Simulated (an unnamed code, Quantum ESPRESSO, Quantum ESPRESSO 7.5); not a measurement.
## silicene, 3×3 cell, one Si replaced by C: simulated STM images

Wanted: constant-height and constant-current maps of silicene, 3×3 cell, one Si replaced by C.

Program: Quantum ESPRESSO 7.5. Level of theory: plane-wave DFT, PBE, GBRV ultrasoft pseudopotentials (geometry and cross-check by the unnamed code with PAW datasets; geometry under PBE). Results are calculated unless marked as measured.

Most raw output is cut from this account.

### 1. Starting point

The cell holds 18 atoms: 17 Si and 1 C. Cell: a = 11.610 Å, b = 11.610 Å, c = 15.450 Å, α = 90.0°, β = 90.0°, γ = 120.0°. It derives from Si. Vacuum lies along c.

This sheet is a model structure: its symmetry is held, and its stability is not tested here.

### 2. Relaxation with the unnamed code

The geometry comes first, from a plane-wave PAW code, so that the later runs on this slab share one structure.

input.yaml reads:

```yaml
crystal:
  lattice:
    - [11.61, 0.0, 0.0]
    - [-5.805, 10.0545549379, 0.0]
    - [0.0, 0.0, 15.45]
  atoms:
    - { symbol: Si, position: [0.2222222222, 0.1111111111, 0.4854368932] }
    - { symbol: Si, position: [0.2222222222, 0.4444444444, 0.4854368932] }
    - { symbol: Si, position: [0.2222222222, 0.7777777778, 0.4854368932] }
    - { symbol: Si, position: [0.5555555556, 0.1111111111, 0.4854368932] }
    - { symbol: Si, position: [0.5555555556, 0.4444444444, 0.4854368932] }
    - { symbol: Si, position: [0.5555555556, 0.7777777778, 0.4854368932] }
    - { symbol: Si, position: [0.8888888889, 0.1111111111, 0.4854368932] }
    - { symbol: Si, position: [0.8888888889, 0.4444444444, 0.4854368932] }
    - { symbol: Si, position: [0.8888888889, 0.7777777778, 0.4854368932] }
    - { symbol: C, position: [0.1111111111, 0.2222222222, 0.5145631068] }
    - { symbol: Si, position: [0.1111111111, 0.5555555556, 0.5145631068] }
    - { symbol: Si, position: [0.1111111111, 0.8888888889, 0.5145631068] }
    - { symbol: Si, position: [0.4444444444, 0.2222222222, 0.5145631068] }
    - { symbol: Si, position: [0.4444444444, 0.5555555556, 0.5145631068] }
    - { symbol: Si, position: [0.4444444444, 0.8888888889, 0.5145631068] }
    - { symbol: Si, position: [0.7777777778, 0.2222222222, 0.5145631068] }
    - { symbol: Si, position: [0.7777777778, 0.5555555556, 0.5145631068] }
    - { symbol: Si, position: [0.7777777778, 0.8888888889, 0.5145631068] }
kpoints:
  mp_grid: { grid: [3, 3, 1] }
hamiltonian:
  xc: pbe
scf:
  occupations: { method: fermi_dirac, width: 0.05 }
  convergence: { dr2_threshold: 1.0e-08 }
relax:
  f_tol: 0.02
output:
  write_potential: true
  write_density: true
  volumetric_format: npy
```

Started as:

```sh
> dft run input.yaml --threads 4 --pin off --max-ram 8192MiB --backend cpu --events-out ev --progress --plain --runs-dir out
```

The job ended after 48 s (4 threads of Arm Neoverse V1, shared host; peak memory 1.8 GiB; 3.1 min of CPU time).

Step by step:

```
step  energy less that of the first step (eV)  largest force component (eV/Å)
   1                                   0.0000                          2.9950
   2                                  -1.6919                          1.9307
   3                                  -2.2669                          0.8249
   4                                  -2.3139                          0.1523
   5                                  -2.3206                          0.0252
   6                                  -2.3225                          0.0111
```

Forces are held to the 6 operations that the run works with; a distortion that breaks them can't arise in this run.

The atoms that moved most (Å):

```
atom      dx      dy      dz  length
 Si2   0.000  -0.345   0.095   0.358
 Si7   0.299   0.173   0.095   0.358
 Si1  -0.299   0.173   0.095   0.358
 C10   0.000   0.000  -0.258   0.258
Si18   0.040   0.095  -0.044   0.112
Si12  -0.040   0.095  -0.044   0.112
Si14  -0.062  -0.082  -0.044   0.112
Si13  -0.102  -0.013  -0.044   0.112
```

The relaxation lowers the energy by 129 meV an atom.

This step gave:

```
free energy             : -11047.1355 eV
energy at zero smearing : -11047.1248 eV
smearing term TS        : 0.02133 eV
Fermi energy            : -2.340 eV
symmetry operations     : 6
```

### 3. SCF with pw.x

The faces differ, yet the run goes without a dipole correction: the window maps sit close to the surface, but its vacuum levels are no clean work functions.

Level of this step: plane-wave DFT, PBE, GBRV ultrasoft pseudopotentials (Quantum ESPRESSO 7.5).

scf.in reads:

```
&control
  prefix = 'scf'
  outdir = './out'
  pseudo_dir = './pseudo'
  calculation = 'scf'
  tprnfor = .true.
/
&system
  ibrav = 0
  nat = 18
  ntyp = 2
  ecutwfc = 40
  ecutrho = 200
  occupations = 'smearing'
  smearing = 'gaussian'
  degauss = 0.01
/
&electrons
  conv_thr = 1e-07
  mixing_beta = 0.4
  electron_maxstep = 120
  mixing_mode = 'local-TF'
/
ATOMIC_SPECIES
  Si  28.0850  si_pbe_v1.uspp.F.UPF
  C   12.0110  c_pbe_v1.2.uspp.F.UPF
CELL_PARAMETERS angstrom
  11.60999999997845 0.00000000000000 0.00000000000000
  -5.80499999998922 10.05455493791867 0.00000000000000
  0.00000000000000 0.00000000000000 15.45000000000000
ATOMIC_POSITIONS crystal
  Si  0.205062522729 0.128270810605 0.491555567372
  Si  0.205062522729 0.410125045458 0.491555567372
  Si  0.221806615878 0.777569974606 0.486768330742
  Si  0.555763358728 0.111526717455 0.486768330742
  Si  0.554591478564 0.443962405948 0.489282876055
  Si  0.555763358728 0.777569974606 0.486768330742
  Si  0.923208287876 0.128270810605 0.491555567372
  Si  0.889370927385 0.443962405948 0.489282876055
  Si  0.889370927385 0.778741854770 0.489282876055
  C   0.111111111111 0.222222222222 0.497890436296
  Si  0.112366443885 0.547357591551 0.511701271307
  Si  0.112366443885 0.898342185667 0.511701271307
  Si  0.434991147666 0.220966889449 0.511701271307
  Si  0.434991147666 0.547357591551 0.511701271307
  Si  0.444444444444 0.888888888889 0.514439721433
  Si  0.785975741782 0.220966889449 0.511701271307
  Si  0.777777777778 0.555555555556 0.514641891918
  Si  0.785975741782 0.898342185667 0.511701271307
K_POINTS automatic
  3 3 1 0 0 0
```

Started as:

```sh
> OMP_NUM_THREADS=1 mpirun -n 4 pw.x -nk 1 -in scf.in > scf.out
```

Read from the output:

* free energy: -2363.4387 eV
* energy at zero smearing: -2363.4271 eV
* Fermi energy: -2.353 eV

Routines nest. By routine:

```csv
routine,calls
PWSCF,1
electrons,1
c_bands,15
cegterg,45
h_psi,210
fftw,11731
vloc_psi,210
sum_band,15
calbec,267
mix_rho,15
h_psi:calbec,210
add_vuspsi,210
s_psi,210
newd,16
```

### 4. Potential by pp.x

The electrostatic potential (plot_num = 11) is written and averaged over planes.

pot.in reads:

```
&inputpp
  prefix = 'scf'
  outdir = './out'
  filplot = 'pot.dat'
  plot_num = 11
/
```

Started as:

```sh
> OMP_NUM_THREADS=1 mpirun -n 4 pp.x -in pot.in > pot.out
```

Numbers from this step:

| Property | Result |
| --- | --- |
| slope of the potential above | -0.003628 eV/Å |
| upper vacuum line continued to the top atoms, over the Fermi level | 4.558 eV |
| slope of the potential below | -0.003788 eV/Å |
| lower vacuum line continued to the bottom atoms, over the Fermi level | 4.502 eV |

Electrostatic potential energy of an electron; zero at the Fermi level. Potential energy, planar mean against z:

z (Å), potential energy, planar mean (eV) and a bar from the least value:
```
      0.0        4.5 ##############################
      0.5        4.5 ##############################
      1.0        4.5 ##############################
      1.5        4.5 ##############################
      2.0        4.5 ##############################
      2.5        4.5 ##############################
      3.0        4.5 ##############################
      3.5        4.5 ##############################
      4.0        4.5 ##############################
      4.5        4.5 ##############################
      5.0        4.5 ##############################
      5.5        4.3 ##############################
      6.0        3.8 #############################
      6.5        2.0 ##########################
      7.0       -4.1 ################
      7.5      -13.6 
      8.0      -12.8 #
      8.5       -3.3 #################
      9.0        2.3 ##########################
      9.5        4.0 #############################
     10.0        4.4 ##############################
     10.5        4.5 ##############################
     11.0        4.5 ##############################
     11.5        4.5 ##############################
     12.0        4.5 ##############################
     12.5        4.5 ##############################
     13.0        4.5 ##############################
     13.5        4.5 ##############################
     14.0        4.5 ##############################
     14.5        4.5 ##############################
     15.0        4.5 ##############################
```

A straight line through the vacuum has a slope of 4 meV/Å; the tail of the density may enter that fit.

### 5. Non-self-consistent run on a denser mesh

An energy window needs more k-points and empty bands than the ground state, and tightly converged tails in the vacuum.

nscf.in, as its differences from the input of step 3:

```diff
@@ -1,7 +1,6 @@
 &control
-  prefix = 'scf'
+  prefix = 'nscf'
   outdir = './out'
   pseudo_dir = './pseudo'
-  calculation = 'scf'
-  tprnfor = .true.
+  calculation = 'nscf'
 /
@@ -16,5 +15,6 @@
   degauss = 0.01
+  nbnd = 52
 /
 &electrons
-  conv_thr = 1e-07
+  conv_thr = 1e-09
   mixing_beta = 0.4
@@ -22,2 +22,3 @@
   mixing_mode = 'local-TF'
+  diago_full_acc = .true.
 /
@@ -50,2 +51,2 @@
 K_POINTS automatic
-  3 3 1 0 0 0
+  5 5 1 0 0 0
```

Started as:

```sh
> cp -r out/scf.save out/nscf.save
> cp out/scf.xml out/nscf.xml
> OMP_NUM_THREADS=1 mpirun -n 4 pw.x -nk 1 -in nscf.in > nscf.out
```

This step gave:

| Property | Result |
| --- | --- |
| Fermi energy | -2.355 eV |

Routines nest. By routine:

| routine | calls |
| --- | --- |
| PWSCF | 1 |
| electrons | 1 |
| c_bands | 1 |
| cegterg | 20 |
| h_psi | 383 |
| vloc_psi | 383 |
| fftw | 20116 |
| h_psi:calbec | 383 |
| calbec | 383 |
| add_vuspsi | 383 |
| s_psi | 383 |
| cdiaghg | 363 |
| init_run | 1 |
| g_psi | 358 |

### 6. Image for the window -1 to 0 eV

plot_num = 10 sums |ψ|² between emin and emax. In the Tersoff-Hamann picture the current is taken as proportional to this sum, best at low bias; filled states show at negative sample bias.

ildos0.in reads:

```
&inputpp
  prefix = 'nscf'
  outdir = './out'
  filplot = 'ildos0.dat'
  plot_num = 10
  emin = -3.3553
  emax = -2.3553
/
```

Started as:

```sh
> OMP_NUM_THREADS=1 mpirun -n 4 pp.x -in ildos0.in > ildos0.out
```

Numbers from this step:

- decay constant κ of the states from -1 to 0 eV (the density falls as exp(−2κz)): 1.390 Å⁻¹

Window -1 to 0 eV. The planar mean of the window's density by height over the top atom:

```csv
height over the top atom (Å),planar mean of the window's density (e/Å³)
1.50,0.00429
1.70,0.00272
1.90,0.00167
2.10,0.00101
2.30,6.0e-4
2.50,3.6e-4
2.70,2.1e-4
2.90,1.2e-4
3.10,7.0e-5
3.30,4.0e-5
3.50,2.3e-5
3.70,1.3e-5
3.90,7.3e-6
4.10,4.2e-6
4.30,2.4e-6
4.50,1.3e-6
4.70,6.8e-7
4.90,3.3e-7
```

Density over a1 and a2. Window -1 to 0 eV about the Fermi level; constant height, 2.5 Å over the top atom.

Values in units of 1e-3 e/Å³, 12 rows by 16 columns, each cell a mean:
```
0.2 0.6 0.8 0.5 0.2 0.2 0.5 0.8 0.7 0.3 0.1 0.3 0.7 0.7 0.4 0.1
0.4 0.6 0.6 0.4 0.3 0.5 0.8 0.9 0.6 0.3 0.3 0.5 0.7 0.5 0.2 0.2
0.2 0.3 0.3 0.3 0.3 0.4 0.4 0.4 0.4 0.3 0.3 0.3 0.2 0.2 0.2 0.2
0.1 0.1 0.3 0.3 0.2 0.1 0.1 0.3 0.3 0.2 0.1 0.1 0.2 0.4 0.3 0.1
0.1 0.4 0.6 0.5 0.2 0.2 0.4 0.6 0.4 0.2 0.1 0.4 0.8 0.8 0.5 0.1
0.4 0.7 0.8 0.6 0.5 0.6 0.8 0.7 0.3 0.2 0.4 0.8 1.0 0.8 0.3 0.2
0.3 0.5 0.5 0.5 0.5 0.5 0.4 0.3 0.2 0.2 0.3 0.5 0.4 0.3 0.2 0.2
0.1 0.2 0.2 0.3 0.2 0.1 0.1 0.2 0.2 0.2 0.1 0.1 0.2 0.2 0.2 0.1
0.1 0.0 0.1 0.1 0.1 0.2 0.4 0.6 0.4 0.2 0.1 0.2 0.5 0.6 0.4 0.2
0.1 0.0 0.1 0.2 0.4 0.6 0.8 0.7 0.4 0.3 0.3 0.5 0.7 0.7 0.5 0.3
0.1 0.1 0.3 0.5 0.5 0.5 0.4 0.3 0.3 0.3 0.3 0.4 0.5 0.5 0.5 0.3
0.1 0.2 0.5 0.6 0.3 0.1 0.1 0.3 0.4 0.3 0.1 0.1 0.4 0.6 0.5 0.2
```
Columns: a1 from 0 to 0.972; rows upwards: a2 from 0 to 0.972.

Density of the states in the window in the ca plane at fractional y = 0.221, with atoms of C and Si within 0.2 Å of it.

Ten steps, logarithmic in the rise over the least value, from '0' (0.00 × 1e-2 Å⁻³) to '9' (4.59 × 1e-2 Å⁻³), each cell a mean:
```
00000000000000123567743565432100000000000000
00000000000000124567753566543110000000000000
00000000000000124567753677653210000000000000
00000000000000124567863799764210000000000000
00000000000000124578878999864310000000000000
00000000000000123568867899864310000000000000
00000000000000123467753688754210000000000000
00000000000000123466643566543110000000000000
00000000000000123466643455432100000000000000
00000000000000123466643455432100000000000000
00000000000000123466643566542100000000000000
00000000000000123467753687653210000000000000
00000000000000123567866799864210000000000000
00000000000000123578879999864310000000000000
00000000000000124578873799864310000000000000
00000000000000124567763677653210000000000000
00000000000000124567753566543210000000000000
00000000000000123567753566532100000000000000
00000000000000113456633565431100000000000000
00000000000000012345654665321000000000000000
00000000000000001357997875310000000000000000
00000000000000001357998975310000000000000000
00000000000000011346665665321000000000000000
00000000000000012456533565421000000000000000
```
Columns run along c (15.4 Å), rows up along a (11.6 Å). Atoms in or near the plane, at fractional coordinates: C at (0.50, 0.11), Si at (0.51, 0.43), Si at (0.51, 0.79).

Shared out to the nearest atoms, the density of the states in the window (by size) has 98 % on Si; its largest share on one atom is 7 % (Si15), and it takes 13 of the 18 atoms to pass 80 %.

### 7. States from 0 to 1 eV

ildos1.in reads:

```
&inputpp
  prefix = 'nscf'
  outdir = './out'
  filplot = 'ildos1.dat'
  plot_num = 10
  emin = -2.3553
  emax = -1.3553
/
```

Started as:

```sh
> OMP_NUM_THREADS=1 mpirun -n 4 pp.x -in ildos1.in > ildos1.out
```

This step gave:

| Property | Result |
| --- | --- |
| corrugation, 0 to 1 eV, current set at 2.5 Å | 0.9618 Å |
| corrugation, 0 to 1 eV, current set at 3.5 Å | 0.8107 Å |
| decay constant κ of the states from 0 to 1 eV (the density falls as exp(−2κz)) | 1.289 Å⁻¹ |

Window 0 to 1 eV. The planar mean of the window's density by height over the top atom:

```csv
height over the top atom (Å),planar mean of the window's density (e/Å³)
1.50,0.00639
1.70,0.00405
1.90,0.00251
2.10,0.00154
2.30,9.3e-4
2.50,5.6e-4
2.70,3.4e-4
2.90,2.0e-4
3.10,1.2e-4
3.30,7.3e-5
3.50,4.3e-5
3.70,2.6e-5
3.90,1.5e-5
4.10,9.2e-6
4.30,5.6e-6
4.50,3.3e-6
4.70,2.0e-6
4.90,1.2e-6
```

Density over a1 and a2. Window 0 to 1 eV about the Fermi level; constant height, 2.5 Å over the top atom.

Ten even steps from '0' (0.11 × 1e-3 e/Å³) to '9' (1.29 × 1e-3 e/Å³), each cell a mean:
```
234678764321112344443211123578875432
346898753211234566543211235789864322
357887532212345665432212346787643222
345553222222344544322222345554322222
333322112222233332222112223332222222
221111112111111121221111112222222222
111112222211111222222111112233333222
112233443222222344432211123456654321
223567664322345676543222245788864322
345788764333467887542222457999754222
357888754445678876432223468887543222
356666555555666543222223455554322222
334444544444444322222222333332222222
233333333333322222222222222222222222
222211112222223344433211112234443332
211000001122345666543211123456665432
210000011234567887542111234688875433
210000123445678875422112246788765443
210011344555666653221112345666555543
211123455444443322222222234444455543
222344554433222122222211222334455443
223456654322111123332211122345665432
```
Columns: a1 from 0 to 0.972; rows upwards: a2 from 0 to 0.972.

Tip height over the top atom over a1 and a2. Window 0 to 1 eV about the Fermi level; constant current, set by the mean density at 2.5 Å.

Values in Å, 12 rows by 16 columns, each cell a mean:
```
2.48 2.68 2.74 2.61 2.35 2.26 2.44 2.59 2.54 2.34 2.26 2.47 2.70 2.73 2.60 2.40
2.57 2.69 2.63 2.43 2.33 2.45 2.60 2.63 2.49 2.34 2.37 2.58 2.70 2.61 2.43 2.38
2.43 2.41 2.34 2.33 2.36 2.40 2.43 2.41 2.36 2.33 2.32 2.41 2.44 2.39 2.36 2.37
2.22 2.24 2.34 2.38 2.30 2.22 2.26 2.35 2.37 2.28 2.21 2.27 2.40 2.49 2.45 2.33
2.32 2.52 2.64 2.59 2.42 2.40 2.55 2.64 2.55 2.35 2.30 2.50 2.69 2.71 2.55 2.33
2.54 2.72 2.74 2.63 2.53 2.63 2.74 2.71 2.51 2.37 2.47 2.68 2.77 2.66 2.46 2.37
2.53 2.63 2.63 2.60 2.60 2.63 2.60 2.47 2.37 2.37 2.46 2.56 2.53 2.43 2.36 2.38
2.39 2.42 2.44 2.45 2.43 2.41 2.39 2.42 2.43 2.35 2.29 2.29 2.36 2.43 2.42 2.37
2.26 2.06 2.01 2.10 2.32 2.48 2.61 2.68 2.57 2.33 2.21 2.36 2.60 2.67 2.60 2.46
2.22 1.92 2.03 2.36 2.55 2.67 2.74 2.69 2.46 2.30 2.34 2.57 2.74 2.72 2.63 2.50
2.24 2.19 2.44 2.58 2.58 2.57 2.54 2.41 2.34 2.33 2.37 2.51 2.58 2.59 2.60 2.51
2.35 2.49 2.63 2.61 2.45 2.31 2.26 2.35 2.42 2.33 2.24 2.33 2.49 2.62 2.62 2.47
```
Columns: a1 from 0 to 0.972; rows upwards: a2 from 0 to 0.972.

Density over a1 and a2. Window 0 to 1 eV about the Fermi level; constant height, 3.5 Å over the top atom.

Values in units of 1e-5 e/Å³, 12 rows by 16 columns, each cell a mean:
```
4.9 6.8 7.3 5.8 3.9 3.3 4.0 4.8 4.6 3.4 3.4 4.7 6.8 7.3 5.8 4.5
4.9 6.2 5.4 3.5 2.7 3.5 5.0 5.1 4.0 2.7 3.1 4.9 6.2 5.3 3.2 2.8
3.6 3.4 2.4 1.5 2.4 3.1 3.8 3.4 2.1 1.6 2.5 3.4 3.6 2.5 2.1 2.6
3.0 2.8 2.6 2.8 3.1 3.5 3.5 3.1 2.6 2.5 2.8 3.4 3.5 3.8 3.6 3.5
3.4 4.3 5.6 5.4 4.6 4.5 5.4 5.7 4.4 3.2 3.6 4.6 6.2 6.3 4.8 3.9
4.6 6.7 7.4 6.2 5.4 6.4 7.4 6.5 4.1 2.7 3.7 6.1 7.2 5.9 3.5 2.7
4.9 6.5 6.3 5.8 5.8 6.4 5.9 3.9 2.1 2.3 3.6 4.8 4.6 3.0 2.2 2.6
4.7 5.0 4.7 4.5 5.0 5.0 4.4 3.4 2.9 3.0 3.4 3.8 3.3 3.0 3.1 4.1
4.0 2.9 2.4 3.0 4.5 5.3 6.1 6.2 4.8 3.0 2.8 3.2 5.1 6.3 6.0 5.2
3.2 2.1 2.5 4.0 5.7 6.8 7.4 6.2 3.5 2.2 2.7 4.7 7.0 7.3 6.3 5.2
3.6 3.5 4.6 5.6 5.5 5.6 5.2 3.4 1.9 1.7 3.0 4.7 5.7 5.7 5.7 5.1
4.5 5.6 6.4 6.0 5.0 4.1 3.4 3.1 3.0 3.0 3.4 4.3 5.1 6.2 6.3 5.3
```
Columns: a1 from 0 to 0.972; rows upwards: a2 from 0 to 0.972.

Tip height over the top atom over a1 and a2. Window 0 to 1 eV about the Fermi level; constant current, set by the mean density at 3.5 Å.

Values in Å, 12 rows by 16 columns, each cell a mean:
```
3.55 3.67 3.69 3.61 3.47 3.39 3.48 3.56 3.53 3.42 3.40 3.53 3.66 3.69 3.61 3.51
3.53 3.62 3.57 3.39 3.31 3.44 3.56 3.58 3.47 3.32 3.35 3.54 3.63 3.56 3.38 3.35
3.43 3.42 3.30 3.24 3.28 3.42 3.48 3.41 3.28 3.24 3.30 3.43 3.43 3.32 3.24 3.32
3.34 3.29 3.30 3.32 3.38 3.37 3.40 3.36 3.32 3.27 3.31 3.39 3.43 3.43 3.41 3.42
3.38 3.50 3.58 3.58 3.54 3.52 3.58 3.59 3.52 3.40 3.42 3.52 3.63 3.65 3.54 3.45
3.50 3.65 3.69 3.64 3.61 3.65 3.68 3.64 3.47 3.34 3.43 3.61 3.69 3.60 3.41 3.35
3.53 3.65 3.67 3.63 3.66 3.67 3.61 3.44 3.27 3.28 3.42 3.54 3.51 3.36 3.24 3.33
3.54 3.56 3.53 3.52 3.56 3.57 3.50 3.40 3.37 3.36 3.41 3.43 3.39 3.37 3.38 3.46
3.46 3.30 3.20 3.35 3.50 3.60 3.63 3.61 3.54 3.38 3.31 3.40 3.56 3.62 3.62 3.60
3.37 3.13 3.21 3.47 3.63 3.68 3.68 3.63 3.43 3.25 3.31 3.53 3.66 3.70 3.67 3.57
3.44 3.40 3.53 3.61 3.65 3.62 3.56 3.41 3.25 3.25 3.34 3.53 3.62 3.65 3.63 3.57
3.52 3.60 3.67 3.65 3.56 3.45 3.40 3.37 3.37 3.35 3.38 3.48 3.58 3.65 3.66 3.61
```
Columns: a1 from 0 to 0.972; rows upwards: a2 from 0 to 0.972.

(Continued in part 2 of 2.)

[Logs are printed without paths, hosts, clocks, repeated set-up lines and the standing remarks that a program may print on its own settings, such as how far it seeks lower states.]

[Hosts, paths, dates, database ids (printed as entryN), source tags and the programs' standing remarks are cut or masked in the printed files.]

[Maps of the electrostatic potential energy from the unnamed code leave out the sawtooth potential of an applied field or a dipole correction, so their vacuum need not be flat; planar profiles and work functions include it.]
